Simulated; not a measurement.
# Na on Cu(111): change of the work function, part 2 of 2

How does one ordered layer of Na (fcc site) change the work function of Cu(111), and what dipole does each adsorbate carry?

Plane-wave DFT, RPBE, built-in PAW (the session's first sound run).

So far, work function, upper face (eV): step 2 (the clean slab, RPBE) 4.67; step 3 (the covered slab, RPBE) 1.88; step 5 (the 0.25 ML cell at another level of theory, cutoff 420 eV, functional revpbe) 1.86; step 6 (the 0.25 ML cell at another level of theory, cutoff 1440 eV, functional PBE, PBE JTH) 1.94.

**7. The 0.25 ML cell at another level of theory, cutoff 1251.72 eV, functional PBE**

This step: plane-wave DFT, PBE, norm-conserving.

The geometry is kept and the functional is PBE; other changes against the main runs: norm-conserving files and cutoff 420 → 1251.72.

The input, input.yaml:

```yaml
crystal:
  lattice:
    - [5.1053109602, 0.0, 0.0]
    - [2.5526554801, 4.4213289858, 0.0]
    - [0.0, 0.0, 27.1061454206]
  atoms:
    - { symbol: Cu, position: [0.0, 0.0, 0.3320280276] }
    - { symbol: Cu, position: [0.1666666667, 0.1666666667, 0.4089196121] }
    - { symbol: Cu, position: [0.3339826032, 0.3339826032, 0.4873983197] }
    - { symbol: Cu, position: [-0.0011007055, -0.0011007055, 0.5653218469] }
    - { symbol: Cu, position: [0.0, 0.5, 0.3320280276] }
    - { symbol: Cu, position: [0.1666666667, 0.6666666667, 0.4089196121] }
    - { symbol: Cu, position: [0.3339826032, 0.8320347935, 0.4873983197] }
    - { symbol: Cu, position: [-0.0011007055, 0.502201411, 0.5653218469] }
    - { symbol: Cu, position: [0.5, 0.0, 0.3320280276] }
    - { symbol: Cu, position: [0.6666666667, 0.1666666667, 0.4089196121] }
    - { symbol: Cu, position: [0.8320347935, 0.3339826032, 0.4873983197] }
    - { symbol: Cu, position: [0.502201411, -0.0011007055, 0.5653218469] }
    - { symbol: Cu, position: [0.5, 0.5, 0.3320280276] }
    - { symbol: Cu, position: [0.6666666667, 0.6666666667, 0.4089196121] }
    - { symbol: Cu, position: [0.8333333333, 0.8333333333, 0.4867232038] }
    - { symbol: Cu, position: [0.5, 0.5, 0.5691991494] }
    - { symbol: Na, position: [0.1666666667, 0.1666666667, 0.6566526195] }
kpoints:
  mp_grid: { grid: [7, 7, 1] }
hamiltonian:
  xc: pbe
  pseudopotentials: { kind: nc }
scf:
  occupations: { method: fermi_dirac, width: 0.1 }
  convergence: { dr2_threshold: 1.0e-08 }
efield:
  axis: 3
  dipole_correction: true
  ramp_position: 0.97
  ramp_width: 0.06
output:
  write_potential: true
  write_density: true
  volumetric_format: npy
```

Run with:

```bash
> dft run input.yaml --threads 4 --pin off --max-ram 6144MiB --backend cpu --events-out ev --progress --plain --runs-dir out
```

Run time: 2.9 min. Hardware: 4 threads of Arm Neoverse V2, shared host; peak memory 4.4 GiB; 11 min of CPU time.

The work function comes to 1.94 eV, +0.05 eV from the first level.

**8. Side by side**

Times are for 4 threads of Arm Neoverse V2, shared host. Results by setting:

| no. | functional | work function, upper face (eV) | dipole along the normal (e·Å) | time | memory (GiB) |
| --- | --- | --- | --- | --- | --- |
| 1 | revpbe | 1.858 | 0.3513 | 47 s | 2.7 |
| 2 | pbe | 1.940 | 0.3599 | 4.1 min | 5.3 |
| 3 | pbe | 1.936 | 0.3604 | 2.9 min | 4.4 |

**9. Varying the input**

This step: plane-wave DFT, RPBE, built-in PAW, but for the change named below.

A run with a changed input: it repeats the earlier run at 0.25 ML with kpoints.mp_grid.grid from [7, 7, 1] to [6, 6, 1], hamiltonian.xc from rpbe to revpbe, scf.mixing.algorithm to msr1 and scf.mixing.beta to 0.5; its output block differs too.

The input, input.yaml:

```yaml
crystal:
  lattice:
    - [5.1053109602, 1.0e-10, 0.0]
    - [2.5526554801, 4.4213289858, 0.0]
    - [0.0, 0.0, 27.1061454206]
  atoms:
    - { symbol: Cu, position: [0.0, 0.0, 0.3320280276] }
    - { symbol: Cu, position: [0.1666666667, 0.1666666667, 0.4089196121] }
    - { symbol: Cu, position: [0.3333333333, 0.3333333333, 0.4876774621] }
    - { symbol: Cu, position: [0.0, 0.0, 0.5661431982] }
    - { symbol: Cu, position: [0.0, 0.5, 0.3320280276] }
    - { symbol: Cu, position: [0.1666666667, 0.6666666667, 0.4089196121] }
    - { symbol: Cu, position: [0.3333333333, 0.8333333333, 0.4876774621] }
    - { symbol: Cu, position: [0.0, 0.5, 0.5661431982] }
    - { symbol: Cu, position: [0.5, 0.0, 0.3320280276] }
    - { symbol: Cu, position: [0.6666666667, 0.1666666667, 0.4089196121] }
    - { symbol: Cu, position: [0.8333333333, 0.3333333333, 0.4876774621] }
    - { symbol: Cu, position: [0.5, 0.0, 0.5661431982] }
    - { symbol: Cu, position: [0.5, 0.5, 0.3320280276] }
    - { symbol: Cu, position: [0.6666666667, 0.6666666667, 0.4089196121] }
    - { symbol: Cu, position: [0.8333333333, 0.8333333333, 0.4876774621] }
    - { symbol: Cu, position: [0.5, 0.5, 0.5661431982] }
    - { symbol: Na, position: [0.1666666667, 0.1666666667, 0.6679719724] }
kpoints:
  mp_grid: { grid: [6, 6, 1] }
hamiltonian:
  xc: revpbe
scf:
  occupations: { method: fermi_dirac, width: 0.1 }
  convergence: { dr2_threshold: 1.0e-08 }
  mixing: { algorithm: msr1, beta: 0.5 }
efield:
  axis: 3
  dipole_correction: true
  ramp_position: 0.97
  ramp_width: 0.06
relax:
  f_tol: 0.02
  max_steps: 60
  constraints: [{ sites: [0, 1, 4, 5, 8, 9, 12, 13] }]
output:
  bader: true
  dos: { projected: true, e_range: [-8, 4] }
  write_potential: true
  write_density: true
  volumetric_format: npy
```

Elapsed: 2.3 min, on 4 threads; peak memory 2.9 GiB.

| quantity | this run | earlier run | difference |
| --- | --- | --- | --- |
| work function, upper face (eV) | 1.895 | 1.883 | 0.012 |
| work function, lower face (eV) | 4.648 | 4.652 | -0.0036 |
| dipole along the normal (e·Å) | 0.3434 | 0.3454 | -0.0019 |

What moves beyond 0.01 in its unit (for the dipole 0.5 % and 5e-5 e·Å): work function, upper face (+0.0121 eV) and dipole along the normal (-0.00195 e·Å).

The change shows in the results, which are not taken further.

**10. A changed input**

This step: plane-wave DFT, RPBE, built-in PAW.

System of this step: Cu(111). The cell holds 4 atoms: 4 Cu. Its edges and angles: a = 2.553 Å, b = 2.553 Å, c = 24.253 Å, α = 90.0°, β = 90.0°, γ = 60.0°. Vacuum lies along c.

Another changed input: it repeats the earlier run at 0 ML with kpoints.mp_grid.grid from [13, 13, 1] to [4, 4, 1] and scf.lower_state_search to off.

The input, input.yaml:

```yaml
crystal:
  lattice:
    - [2.5526554801, 0.0, 0.0]
    - [1.27632774, 2.2106644929, 0.0]
    - [0.0, 0.0, 24.2527034153]
  atoms:
    - { symbol: Cu, position: [0.0, 0.0, 0.3710926508] }
    - { symbol: Cu, position: [0.3333333333, 0.3333333333, 0.4570308836] }
    - { symbol: Cu, position: [0.6666666667, 0.6666666667, 0.5429691164] }
    - { symbol: Cu, position: [0.0, 0.0, 0.6289073492] }
kpoints:
  mp_grid: { grid: [4, 4, 1] }
hamiltonian:
  xc: rpbe
scf:
  occupations: { method: fermi_dirac, width: 0.1 }
  convergence: { dr2_threshold: 1.0e-08 }
  lower_state_search: "off"
efield:
  axis: 3
  dipole_correction: true
  ramp_position: 0.97
  ramp_width: 0.06
relax:
  f_tol: 0.02
  max_steps: 60
  constraints: [{ sites: [0, 1] }]
output:
  write_potential: true
  write_density: true
  volumetric_format: npy
```

The job ended after 2.5 s (4 threads; peak memory 0.48 GiB).

| quantity | this run | earlier run | difference |
| --- | --- | --- | --- |
| work function, upper face (eV) | 4.471 | 4.669 | -0.20 |
| dipole along the normal (e·Å) | 2.17e-4 | -6.40e-4 | 8.6e-4 |

What moves beyond 0.01 in its unit (for the dipole 0.5 % and 5e-5 e·Å): work function, upper face (-0.198 eV) and dipole along the normal (+0.000857 e·Å).

The change shows in the results, which are not taken further.

**11. Summary of results**

| Item | Value |
| --- | --- |
| work function of the clean face | 4.67 eV |
| work function at 0.25 ML | 1.88 eV |
| dipole per adsorbate at 0.25 ML, positive end outwards | 1.67 D |

**Reading.** Na lowers the work function of Cu(111) at the lowest coverage, by 2.79 eV: the adsorbate layer has its positive end outwards. One coverage alone was completed, so no trend follows. The slab has 4 layers, at the tabulated experimental lattice constant, one starting site was run, and quantum-size effects of a slab this thin can reach one or two tenths of an eV.

[Logs are printed without paths, hosts, clocks, repeated set-up lines and the standing remarks that a program may print on its own settings, such as how far it seeks lower states.]

[Hosts, paths, dates, database ids (printed as entryN), source tags and the programs' standing remarks are cut or masked in the printed files.]

[Maps of the electrostatic potential energy from the program leave out the sawtooth potential of an applied field or a dipole correction, so their vacuum need not be flat; planar profiles and work functions include it.]
